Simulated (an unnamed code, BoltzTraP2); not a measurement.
**LiScSe2 (invented, CuAu-ordered zincblende type): band edges, effective masses and transport**

Wanted: the gap, valleys, effective masses and constant-relaxation-time transport of LiScSe2 (invented, CuAu-ordered zincblende type).

Program: the unnamed code. Level of theory: DFT PBE, scalar-relativistic, plane waves, PAW. Results are calculated unless marked as measured.

### Step 1. Starting point

The structure is tetragonal, space group P-4m2 (No. 115). Conventional cell: a = 4.495 Å, b = 4.495 Å, c = 6.357 Å, α = 90.00°, β = 90.00°, γ = 90.00°. Nearest to Li lie 4 Se at 2.75 Å. Nearest to Sc lie 4 Se at 2.75 Å. Nearest to Se lie 2 Li at 2.75 Å and 2 Sc at 2.75 Å. Farther neighbours and most contacts between anions are not listed.

Coordinates:

```cif
data_structure
_symmetry_space_group_name_H-M 'P-4m2'
_symmetry_Int_Tables_number 115
_cell_length_a 4.4953
_cell_length_b 4.4953
_cell_length_c 6.3573
_cell_angle_alpha 90.000
_cell_angle_beta 90.000
_cell_angle_gamma 90.000
_cell_volume 128.47
loop_
_atom_site_label
_atom_site_type_symbol
_atom_site_symmetry_multiplicity
_atom_site_Wyckoff_symbol
_atom_site_fract_x
_atom_site_fract_y
_atom_site_fract_z
_atom_site_occupancy
Li1 Li 1 a 0.00000 0.00000 0.00000 1
Sc1 Sc 1 c 0.50000 0.50000 0.50000 1
Se1 Se 2 g 0.00000 0.50000 0.25000 1
```

### Step 2. A first look on a coarse mesh

A cheap first run: it tells metal from semiconductor and sets the mesh and the occupations of what follows.

File input.yaml:

```yaml
crystal:
  lattice:
    - [4.4953, 0.0, 0.0]
    - [0.0, 4.4953, 0.0]
    - [0.0, 0.0, 6.35732]
  atoms:
    - { symbol: Li, position: [0.0, 0.0, 0.0] }
    - { symbol: Sc, position: [0.5, 0.5, 0.5] }
    - { symbol: Se, position: [0.0, 0.5, 0.25] }
    - { symbol: Se, position: [0.5, 0.0, 0.75] }
kpoints:
  mp_grid: { grid: [4, 4, 4] }
hamiltonian:
  xc: pbe
scf:
  occupations: { method: gaussian, width: 0.1 }
output:
  forces: true
  stress: true
  eigenvalues: true
```

Command:

```bash
> dft run input.yaml --threads 2 --pin off --max-ram 5120MiB --backend cpu --events-out ev --progress --plain --runs-dir out
```

Numbers of over 12 decimals in the logs are rounded to 6 here.

Output:

```text
Engine: dft, aarch64-unknown-linux-gnu
Pseudopotentials: kind: paw
Pseudopotential: Li, paw, valence charge 3, recommended cutoff 420 eV (normal), Li.paw
Pseudopotential: Sc, paw, valence charge 11, recommended cutoff 420 eV (normal), Sc.paw
Pseudopotential: Se, paw, valence charge 16, recommended cutoff 420 eV (normal), Se.paw
Functional definition: PBE
  parameter kappa = 0.804
  parameter beta = 0.066725
  exchange = pbe_x(kappa = kappa, mu = beta*pi^2/3)
  correlation = pbe_c(beta = beta)
Crystal: 4 atoms, lattice volume = 128.467 Å³
Basis set: ecut = 420 eV, 2477 PW (Γ), exchange–correlation on 64×64×90 points (8 copies of the dense FFT grid, shifted against one another)
Bands: 28, of which v1, the nominal top of the filled ones, is band 23 counted from 1 (22 counted from 0)
Symmetry: 8 space group operations
Space group: P-4m2 (ITA 115), of the structure as read, at distance tolerance 5.0e-5 Å
k-points: 18 of 64 (time reversal used)
Non-local potential: Li, projectors of the file, l = 0: 3, l = 1: 2, l = 2: 1
Non-local potential: Sc, projectors of the file, l = 0: 3, l = 1: 2, l = 2: 3, l = 3: 1
Non-local potential: Se, projectors of the file, l = 0: 2, l = 1: 2, l = 2: 3, l = 3: 1
PAW form: soft (Blöchl's): semilocal exchange-correlation on the pseudo side does not see the compensation charge
PAW one-centre angular grid: Li, 110 points (default); XC on 64 Gauss nodes
PAW one-centre angular grid: Sc, 590 points (default); XC on 64 Gauss nodes
PAW one-centre angular grid: Se, 590 points (default); XC on 64 Gauss nodes
Initial density: superposition of atomic densities (neutral atoms: chi_scale 0, normalization atom), corrected by the library's trained network
Initial wavefunctions: pseudopotential atomic-orbital guess
Functional: x = pbe(κ = 0.804, μ = 0.219515), c = pbe(β = 0.066725)
SCF iter   1: F=—  HF=-13283.905908 eV  |F-HF|=—  |Δ(HF+E_count)|=         —  Δρ=1.13e-3  dr2=1.99e-3  ethr=1.77e-3  ⟨swp⟩=5.6  Hψ=1803  notcnv=0
preconditioner: auto → Resta (q_TF=auto, 2.299 Å⁻¹)  ε∞=5.4  [insulator: Δε(μ)=2.259 eV  Ē_g=6.274 eV  σ=0.100 eV  W_gap=1.00  n_scr=28 (ndim 8)  ℏωp=13.1 eV  f_vac=0.167  D(μ)=0.00/eV (n_scr^D=0)  ε∞_Penn≈5.4]
SCF iter   2: F=—  HF=-13283.907296 eV  |F-HF|=—  |Δ(HF+E_count)|=   1.39e-3  Δρ=5.91e-4  dr2=6.49e-4  ethr=4.32e-6  ⟨swp⟩=2.0  Hψ=773  notcnv=0
SCF iter   3: F=—  HF=-13283.907794 eV  |F-HF|=—  |Δ(HF+E_count)|=   4.98e-4  Δρ=2.51e-4  dr2=1.36e-4  ethr=1.41e-6  ⟨swp⟩=2.0  Hψ=626  notcnv=0
SCF iter   4: F=—  HF=-13283.907872 eV  |F-HF|=—  |Δ(HF+E_count)|=   7.74e-5  Δρ=1.22e-4  dr2=3.54e-5  ethr=2.96e-7  ⟨swp⟩=2.0  Hψ=610  notcnv=0
SCF iter   5: F=—  HF=-13283.907869 eV  |F-HF|=—  |Δ(HF+E_count)|=   2.64e-6  Δρ=5.01e-5  dr2=6.69e-6  ethr=7.69e-8  ⟨swp⟩=2.0  Hψ=590  notcnv=0
SCF iter   6: F=—  HF=-13283.907876 eV  |F-HF|=—  |Δ(HF+E_count)|=   6.61e-6  Δρ=1.36e-5  dr2=3.69e-7  ethr=1.45e-8  ⟨swp⟩=2.2  Hψ=668  notcnv=0
SCF iter   7: F=-13283.907876 eV  HF=-13283.907876 eV  |F-HF|=1.76e-8  |Δ(HF+E_count)|=   5.72e-7  Δρ=6.50e-6  dr2=7.25e-8  ethr=2.17e-10  ⟨swp⟩=6.9  Hψ=2159  notcnv=0
SCF 1 converged in 7 iterations: F = -13283.907876 eV  dr2 = 7.25e-8
  greatest PAW one-centre occupation: 1.000 electrons in one spin orbital (limit 2), on the Se atom at site 3 (counted from 0), in its partial waves of l = 2
SCF converged after 7 iterations
Free energy (F): -13283.907876 eV
Harris-Foulkes:  -13283.907876 eV  (|F-HF|=1.76e-8)
Internal energy: -13283.907876 eV  (E = F + TS)
E sigma→0 (E₀):  -13283.907876 eV
Fermi energy:    3.565424 eV
--- Per-component energies (eV) ---
  E_band       = -1207.641589
  E_kinetic    = 513.448218
  E_local      = -7203.333163  (includes V_loc(G=0)·N_el)
  E_nonlocal   = -1144.795157
  E_hartree    = 3326.462085
  E_xc         = -321.762401
  E_vxc        = -336.858030  (∫ρ·V_xc dr)
  E_paw        = -4797.923374  (= ΣΔE_a)
  E_vpaw       = 310.961555  (= ΣTr[D̂ρ^β])
  E_aug_tail   = -0.001126  (compensation charges beyond the density's cutoff)
  E_ewald      = -3656.002957
  E_smearing   = -0.000000  (= −TS)
  E_closure    = -0.000000  (closes the sum)
  Σ components = -13283.907876   (vs F -13283.907876, Δ=0.00e0)
--- Forces (eV/Å), atoms counted from 1 ---
  atom   1  Li    -0.00000000     0.00000000     0.00000000
  atom   2  Sc    -0.00000000     0.00000000     0.00000000
  atom   3  Se    -0.00000000     0.00000000     0.80622241
  atom   4  Se     0.00000000    -0.00000000    -0.80622241
  max |Σ_I F_I| component: 3.32e-16 eV/Å
--- Stress (GPa, compression-positive) ---
       -5.815432       0.000000      -0.000000
        0.000000      -5.815432      -0.000000
       -0.000000      -0.000000      -5.516326
  P = ⅓ Tr σ = -5.7157 GPa (-57.157 kbar)
--- Band table (eV; the first three rows and the last of 18) ---
  k-point 0: bands = [... 19 lower, 1.5012, 1.9399, 2.3401, 2.3401, 4.9240, 5.0319, 5.5560, 5.6433, ... 1 higher]
  k-point 1: bands = [... 19 lower, 1.4741, 1.6594, 2.3892, 2.3892, 4.8656, 5.0333, 5.5630, 6.2627, ... 1 higher]
  k-point 2: bands = [... 19 lower, 1.4493, 1.4493, 2.4367, 2.4367, 4.8380, 5.0347, 5.7617, 6.1706, ... 1 higher]
  k-point 17: bands = [... 19 lower, 1.1569, 1.6717, 1.7533, 1.7533, 4.7069, 4.7069, 5.1291, 5.2274, ... 1 higher]
```

Elapsed: 2.2 s, on 2 threads of Arm Neoverse V2, shared host; peak memory 0.36 GiB.

Reading the cycles: dr2 is the Hartree energy of the density residual (eV), the measure of convergence; HF is the Harris–Foulkes estimate of the energy, which meets the free energy F at convergence.

A gap read on the k-mesh alone can miss the band edges.

Numbers from this step:

```yaml
free_energy: -13283.9079 eV
pressure: -5.716 GPa
energy_per_atom: -3320.9770 eV
volume_per_atom: 32.12 Å³
vbm_k: 0, 0, -0.5
cbm_k: -0.5, -0.5, 0
gap_on_the_ground_state_mesh: 2.260 eV
direct_gap_on_the_ground_state_mesh: 2.401 eV
```

Force by atom:

| atom | x (eV/Å) | y (eV/Å) | z (eV/Å) | size |
| --- | --- | --- | --- | --- |
| Li1 | 0.000 | 0.000 | 0.000 | 0.000 |
| Sc2 | 0.000 | 0.000 | 0.000 | 0.000 |
| Se3 | 0.000 | 0.000 | 0.806 | 0.806 |
| Se4 | 0.000 | 0.000 | -0.806 | 0.806 |

The cell starts stretched (-5.7 GPa), and the mesh shows a gap of 2.26 eV.

### Step 3. Rough relaxation

The start is far from rest, so a rough relaxation on the coarse mesh comes first.

Changes to input.yaml since step 2:

```diff
@@ -20 +20,6 @@
   eigenvalues: true
+relax:
+  adjacent_minimum: "off"
+  f_tol: 0.05
+  max_steps: 80
+  cell: { stress_tol: 0.5 }
```

Output:

```text
[...]
Crystal: 4 atoms, lattice volume = 128.467 Å³
Basis set: ecut = 420 eV, 2477 PW (Γ), exchange–correlation on 64×64×90 points (8 copies of the dense FFT grid, shifted against one another)
Bands: 28, of which v1, the nominal top of the filled ones, is band 23 counted from 1 (22 counted from 0)
Symmetry: 8 space group operations
[...]
k-points: 18 of 64 (time reversal used)
[...]
SCF iter   1: F=—  HF=-13283.905908 eV  |F-HF|=—  |Δ(HF+E_count)|=         —  Δρ=1.13e-3  dr2=1.99e-3  ethr=1.77e-3  ⟨swp⟩=5.6  Hψ=1803  notcnv=0
[...]
SCF iter   7: F=-13283.907876 eV  HF=-13283.907876 eV  |F-HF|=1.76e-8  |Δ(HF+E_count)|=   5.72e-7  Δρ=6.50e-6  dr2=7.25e-8  ethr=2.17e-10  ⟨swp⟩=6.9  Hψ=2159  notcnv=0
SCF 1 converged in 7 iterations: F = -13283.907876 eV  dr2 = 7.25e-8
[...]
relax step   1: F+E_penalty+E_count = -13283.90787617 eV  Δ(F+E_penalty+E_count) = +0.000e0 eV  max|allowed force component| = 8.062e-1 eV/Å  Δτ_max = 0.0000 Å  P = -5.716 GPa  Ω = 128.467 Å³  (7 SCF iters, dr2 threshold 1.00e-7 eV, accepted)
Crystal: 4 atoms, lattice volume = 111.085 Å³
Basis set: ecut = 420 eV, 2173 PW (Γ), exchange–correlation on 64×64×90 points (8 copies of the dense FFT grid, shifted against one another)
[...]
iter 1 solved again at ethr=1.48e-3 eV; its pass at ethr=3.10e-3 eV (dr2=6.79e-1 eV) is discarded
[...]
SCF iter   8: F=-13284.242932 eV  HF=-13284.242932 eV  |F-HF|=6.42e-8  |Δ(HF+E_count)|=   2.01e-6  Δρ=4.77e-6  dr2=4.94e-8  ethr=8.70e-10  ⟨swp⟩=5.3  Hψ=1866  notcnv=0
SCF 2 converged in 8 iterations: F = -13284.242932 eV  dr2 = 4.94e-8
relax step   2: F+E_penalty+E_count = -13284.24293238 eV  Δ(F+E_penalty+E_count) = -3.351e-1 eV  max|allowed force component| = 8.700e-1 eV/Å  Δτ_max = 0.1783 Å  P = +0.995 GPa  Ω = 111.085 Å³  energy of the carried Pulay correction = +1.006e-3 eV  (8 SCF iters, dr2 threshold 4.00e-7 eV, accepted)
Crystal: 4 atoms, lattice volume = 105.510 Å³
Basis set: ecut = 420 eV, 2039 PW (Γ), exchange–correlation on 64×64×90 points (8 copies of the dense FFT grid, shifted against one another)
[...]
SCF iter   7: F=-13284.366632 eV  HF=-13284.366631 eV  |F-HF|=3.41e-7  |Δ(HF+E_count)|=   7.68e-6  Δρ=1.27e-5  dr2=2.68e-7  ethr=8.70e-10  ⟨swp⟩=3.3  Hψ=1943  notcnv=0
SCF 3 converged in 7 iterations: F = -13284.366632 eV  dr2 = 2.68e-7
[...]
relax step   3: F+E_penalty+E_count = -13284.36663183 eV  Δ(F+E_penalty+E_count) = -1.237e-1 eV  max|allowed force component| = 1.485e-1 eV/Å  Δτ_max = 0.1999 Å  P = +0.049 GPa  Ω = 105.510 Å³  energy of the carried Pulay correction = +1.387e-3 eV  (7 SCF iters, dr2 threshold 4.00e-7 eV, accepted)
[...]
relax step   4: F+E_penalty+E_count = -13284.37118896 eV  Δ(F+E_penalty+E_count) = -4.557e-3 eV  max|allowed force component| = 1.885e-3 eV/Å  Δτ_max = 0.0344 Å  P = -0.107 GPa  Ω = 107.090 Å³  energy of the carried Pulay correction = +1.276e-3 eV  (6 SCF iters, dr2 threshold 4.00e-7 eV, accepted)
Basis set: ecut = 420 eV, 2083 PW (Γ), exchange–correlation on 60×60×80 points (8 copies of the dense FFT grid, shifted against one another)
[...]
SCF iter   5: F=-13284.369991 eV  HF=-13284.369991 eV  |F-HF|=4.91e-9  |Δ(HF+E_count)|=  1.76e-10  Δρ=1.46e-6  dr2=3.56e-9  ethr=8.70e-12  ⟨swp⟩=2.9  Hψ=1842  notcnv=0
SCF 5 converged in 5 iterations: F = -13284.369991 eV  dr2 = 3.56e-9
relax step   5: F+E_penalty+E_count = -13284.36999086 eV  Δ(F+E_penalty+E_count) = +1.198e-3 eV  max|allowed force component| = 2.168e-3 eV/Å  Δτ_max = 0.0000 Å  P = -0.110 GPa  Ω = 107.090 Å³  stress off target by 1.74e-1 GPa  SCF on the basis re-selected at this cell (its energy is not comparable with the rows above)  (5 SCF iters)
basis re-selected at this cell: Δ(F+E_penalty+E_count) = +1.198e-3 eV, ΔP = -0.003 GPa vs the last step (what re-selecting the basis moved, of the pressure what is left beyond the Pulay correction that the steps carried, after the strain that the cell walked since its last selection, with what the two solves' SCF thresholds leave and, on support functions, any second-order correction that the steps lacked; it is no measure of the basis error at this ecutwfc). The dense FFT grid was sized anew with the basis: this SCF ran on 30×30×40 points, the steps before it on 32×32×45, so part of this shift can come from that change (see relax.cell in the input reference). [rest of the remark cut]
SCF converged after 5 iterations
Free energy (F): -13284.369991 eV
[...]
Internal energy: -13284.369991 eV  (E = F + TS)
E sigma→0 (E₀):  -13284.369991 eV
Fermi energy:    5.086620 eV
[...]
--- Forces (eV/Å), atoms counted from 1 ---
  atom   1  Li    -0.00000000     0.00000000     0.00000000
  atom   2  Sc    -0.00000000     0.00000000     0.00000000
  atom   3  Se     0.00000000     0.00000000    -0.00216815
  atom   4  Se     0.00000000    -0.00000000     0.00216815
  max |Σ_I F_I| component: 9.69e-17 eV/Å
--- Stress (GPa, compression-positive) ---
       -0.173515       0.000000      -0.000000
        0.000000      -0.173515      -0.000000
       -0.000000      -0.000000       0.016572
  P = ⅓ Tr σ = -0.1102 GPa (-1.102 kbar)
--- Band table (eV; the first three rows and the last of 18) ---
  k-point 0: bands = [... 19 lower, 2.8265, 3.2618, 3.7095, 3.7095, 6.8906, 6.9702, 7.3223, 7.6986, ... 1 higher]
  k-point 1: bands = [... 19 lower, 2.7763, 2.9504, 3.7916, 3.7916, 6.7738, 6.9728, 7.4831, 8.5789, ... 1 higher]
  k-point 2: bands = [... 19 lower, 2.7325, 2.7325, 3.8686, 3.8686, 6.7336, 6.9755, 7.8779, 8.4447, ... 1 higher]
  k-point 17: bands = [... 19 lower, 2.3938, 2.9109, 3.0641, 3.0641, 6.4511, 6.4511, 7.1380, 7.1571, ... 1 higher]
--- Relaxed structure (4 steps of the walk, 4 accepted, 1 SCFs on fresh bases) ---
  F+E_penalty+E_count = -13284.36999086 eV   max|allowed force component| = 2.168e-3 eV/Å   (the final SCF, on the basis selected at the relaxed cell)
  cell:  # Å, volume = 107.0896 Å³
    - [4.236237, 0, -1.3919091073736562e-17]
    - [0, 4.236237, 0]
    - [-1.9684585247900455e-17, 0, 5.967421]
  atoms:
    - { symbol: Li, position: [0, 0, 0] }
    - { symbol: Sc, position: [0.5, 0.5, 0.5] }
    - { symbol: Se, position: [0, 0.5, 0.252025] }
    - { symbol: Se, position: [0.5, 0.0, 0.747975] }
```

Wall time 13 s (2 threads); peak memory 0.38 GiB.

Relaxation path:

| step | energy less that of the first step (eV) | largest force component (eV/Å) | pressure (GPa) | volume (Å³) |
| --- | --- | --- | --- | --- |
| 1 | 0.0000 | 0.8062 | -5.72 | 128.47 |
| 2 | -0.3351 | 0.8700 | 0.99 | 111.09 |
| 3 | -0.4588 | 0.1485 | 0.05 | 105.51 |
| 4 | -0.4633 | 0.0019 | -0.11 | 107.09 |
| 5* | -0.4621 | 0.0022 | -0.11 | 107.09 |

Relaxation steps marked * repeat the geometry before them on a plane-wave basis chosen anew for their cell, so energy and pressure can jump there.

Forces are held to the 8 operations that the run works with; a distortion that breaks them can't arise in this run.

| conventional cell, symmetrised | before | after | change |
| --- | --- | --- | --- |
| a (Å) | 4.495 | 4.236 | -5.8 % |
| b (Å) | 4.495 | 4.236 | -5.8 % |
| c (Å) | 6.357 | 5.967 | -6.1 % |
| volume (Å³/atom) | 32.12 | 26.77 | -16.6 % |

The atoms that moved most (Å, as changes of fractional coordinates times the final cell):

| atom | dx | dy | dz | length |
| --- | --- | --- | --- | --- |
| Se4 | 0.000 | 0.000 | -0.012 | 0.012 |
| Se3 | 0.000 | 0.000 | 0.012 | 0.012 |

Numbers from this step:

| Quantity | Value |
| --- | --- |
| free energy | -13284.3700 eV |
| pressure | -0.1102 GPa |
| energy per atom | -3321.0925 eV |
| volume per atom | 26.77 Å³ |
| gap on the ground-state mesh | 2.436 eV |
| direct gap on the ground-state mesh | 2.865 eV |

The relaxation ends with a largest force component of 0.0022 eV/Å and a pressure of -0.11 GPa.

### Step 4. Relaxation

Gaps and masses hang on the geometry, which is therefore relaxed at this level first.

File input.yaml:

```yaml
crystal:
  lattice:
    - [4.2362373734, 0.0, 0.0]
    - [0.0, 4.2362373734, 0.0]
    - [0.0, 0.0, 5.9674212882]
  atoms:
    - { symbol: Li, position: [0.0, 0.0, 0.0] }
    - { symbol: Sc, position: [0.5, 0.5, 0.5] }
    - { symbol: Se, position: [0.0, 0.5, 0.2520251385] }
    - { symbol: Se, position: [0.5, 0.0, 0.7479748615] }
kpoints:
  mp_grid: { grid: [6, 6, 6] }
hamiltonian:
  xc: pbe
scf:
  occupations: { method: gaussian, width: 0.02 }
output:
  forces: true
  stress: true
  eigenvalues: true
relax:
  adjacent_minimum: "off"
  f_tol: 0.005
  max_steps: 80
  cell: { stress_tol: 0.05 }
```

Output:

```text
[...]
Crystal: 4 atoms, lattice volume = 107.090 Å³
Basis set: ecut = 420 eV, 2083 PW (Γ), exchange–correlation on 60×60×80 points (8 copies of the dense FFT grid, shifted against one another)
Bands: 28, of which v1, the nominal top of the filled ones, is band 23 counted from 1 (22 counted from 0)
Symmetry: 8 space group operations
[...]
k-points: 40 of 216 (time reversal used)
[...]
--- Relaxed structure (4 steps of the walk, 4 accepted, 1 SCFs on fresh bases) ---
[...]
cell:  # Å, volume = 106.7296 Å³
    - [4.208182, 0, 0]
    - [0.0, 4.208182, 0.0]
    - [0, 0.0, 6.026929]
  atoms:
    - { symbol: Li, position: [0, 0, 0.0] }
    - { symbol: Sc, position: [0.500000, 0.500000, 0.500000] }
    - { symbol: Se, position: [0, 0.500000, 0.251892] }
    - { symbol: Se, position: [0.500000, 0, 0.748108] }
[key lines of the parts left out:]
SCF converged after 7 iterations
Free energy (F): -13284.373603 eV
Fermi energy:    5.131246 eV
P = ⅓ Tr σ = 0.0329 GPa (0.329 kbar)
```

Elapsed: 24 s, on 2 threads; peak memory 0.42 GiB.

Relaxation path:

| step | energy less that of the first step (eV) | largest force component (eV/Å) | pressure (GPa) | volume (Å³) |
| --- | --- | --- | --- | --- |
| 1 | 0.0000 | 0.0021 | -0.12 | 107.09 |
| 2 | -0.0006 | 0.0029 | 0.03 | 106.66 |
| 3 | -0.0009 | 0.0082 | 0.03 | 106.62 |
| 4 | -0.0010 | 0.0032 | 0.03 | 106.73 |
| 5* | -0.0009 | 0.0033 | 0.03 | 106.73 |

Relaxation steps marked * repeat the geometry before them on a plane-wave basis chosen anew for their cell, so energy and pressure can jump there.

Forces are held to the 8 operations that the run works with; a distortion that breaks them can't arise in this run.

| conventional cell, symmetrised | before | after | change |
| --- | --- | --- | --- |
| a (Å) | 4.236 | 4.208 | -0.7 % |
| b (Å) | 4.236 | 4.208 | -0.7 % |
| c (Å) | 5.967 | 6.027 | +1.0 % |
| volume (Å³/atom) | 26.77 | 26.68 | -0.3 % |

This step gave:

```
free energy                         : -13284.3736 eV
pressure                            : 0.03288 GPa
energy per atom                     : -3321.0934 eV
volume per atom                     : 26.68 Å³
CBM k                               : 0.3333, -0.5, 0
gap on the ground-state mesh        : 2.410 eV
direct gap on the ground-state mesh : 2.837 eV
```

The relaxation ends with a largest force component of 0.0033 eV/Å and a pressure of 0.03 GPa.

### Step 5. Tighter thresholds

The runs that follow take small differences, which need a base closer to rest than an ordinary relaxation gives.

input.yaml, the sections that differ from step 4:

```yaml
crystal:
  lattice:
    - [4.2081819214, 0.0, 0.0]
    - [0.0, 4.2081819214, 0.0]
    - [0.0, 0.0, 6.0269285163]
  atoms:
    - { symbol: Li, position: [0.0, 0.0, 0.0] }
    - { symbol: Sc, position: [0.5, 0.5, 0.5] }
    - { symbol: Se, position: [0.0, 0.5, 0.2518922572] }
    - { symbol: Se, position: [0.5, 0.0, 0.7481077428] }
scf:
  occupations: { method: fixed }
relax:
  adjacent_minimum: "off"
  f_tol: 0.001
  max_steps: 60
  cell: { stress_tol: 0.01 }
# kpoints, hamiltonian, output: as in step 4
```

Output:

```text
[...]
Crystal: 4 atoms, lattice volume = 106.730 Å³
Basis set: ecut = 420 eV, 2073 PW (Γ), exchange–correlation on 60×60×90 points (8 copies of the dense FFT grid, shifted against one another)
Bands: 28, of which v1, the nominal top of the filled ones, is band 23 counted from 1 (22 counted from 0)
Symmetry: 8 space group operations
[...]
k-points: 40 of 216 (time reversal used)
[...]
--- Relaxed structure (3 steps of the walk, 3 accepted, 1 SCFs on fresh bases) ---
[...]
cell:  # Å, volume = 106.8195 Å³
    - [4.209403, 0.0, 0]
    - [0.0, 4.209403, 0.0]
    - [0, 0.0, 6.028506]
  atoms:
    - { symbol: Li, position: [0, 0.0, 0] }
    - { symbol: Sc, position: [0.5, 0.5, 0.5] }
    - { symbol: Se, position: [0, 0.5, 0.251932] }
    - { symbol: Se, position: [0.5, 0.0, 0.748068] }
[key lines of the parts left out:]
SCF converged after 6 iterations
Free energy (F): -13284.373613 eV
Fermi energy:    3.918644 eV
P = ⅓ Tr σ = -0.0006 GPa (-0.006 kbar)
```

Run time: 20 s. Hardware: 2 threads; peak memory 0.41 GiB; 40 s of CPU time.

Little changed from the start: no atom moved by 0.005 Å and no cell edge by 0.1 %.

Numbers from this step:

```
pressure                            : -5.51e-4 GPa
volume per atom                     : 26.70 Å³
direct gap on the ground-state mesh : 2.836 eV
```

(Part 1 of 3 ends here.)

[Launcher and loader lines and one remark on files are left out of these logs.]

[Logs are printed without paths, hosts, clocks, repeated set-up lines and the standing remarks that a program may print on its own settings, such as how far it seeks lower states.]

[Hosts, paths, dates, database ids (printed as entryN), source tags and the programs' standing remarks are cut or masked in the printed files.]
